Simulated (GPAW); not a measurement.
Computed results, one entry a study. Some values are withheld and marked by numbers in brackets.

### Screening of a field by Zr2C(OH)2 MXene monolayer

The cell holds 7 atoms: 2 H, 2 O, 2 Zr and 1 C. Cell: a = 3.277 Å, b = 3.277 Å, c = 25.182 Å, α = 90.0°, β = 90.0°, γ = 120.0°. Vacuum lies along c.

```yaml
method: GPAW, PAW setups; slab in vacuum (and 2 further levels or steps)
program: GPAW 26.7.0
settings_of_one_run: mode pw, cutoff 500 eV, PBE, k mesh (12, 12), fermi-dirac smearing, smearing width 0.05 eV, nbands 160, dipole on, probe 6.8 Å, vac 9 Å
cost: 10 runs, 79 min in all on 1 thread of Arm Neoverse V1, shared host (the runs of this entry)
notes: The layer’s cell and atoms come from the relaxation; spin-orbit coupling and temperature are left out.
work_function_both_faces: 2.10 eV
dipole_along_the_normal: -2.5e-4 e Å
induced_dipole_per_field: [1]
out_of_plane_polarisability_per_area_alpha_eps_0_a: 13.6 Å
```

**Question.** What are the withheld values?

[1] induced dipole per field (Zr2C(OH)2 MXene monolayer): 0.698 e Å per V/Å. The field induces 0.698 e Å per V/Å, a polarisable thickness α/(ε0 A) of 13.6 Å beside 7.18 Å between the outermost nuclei. A perfect conductor would give the distance between its two image planes; a dielectric of thickness t gives t(1 - 1/ε).

[Logs are printed without paths, hosts, clocks, repeated set-up lines and the standing remarks that a program may print on its own settings, such as how far it seeks lower states.]

[Hosts, paths, dates, database ids (printed as entryN), source tags and the programs' standing remarks are cut or masked in the printed files.]
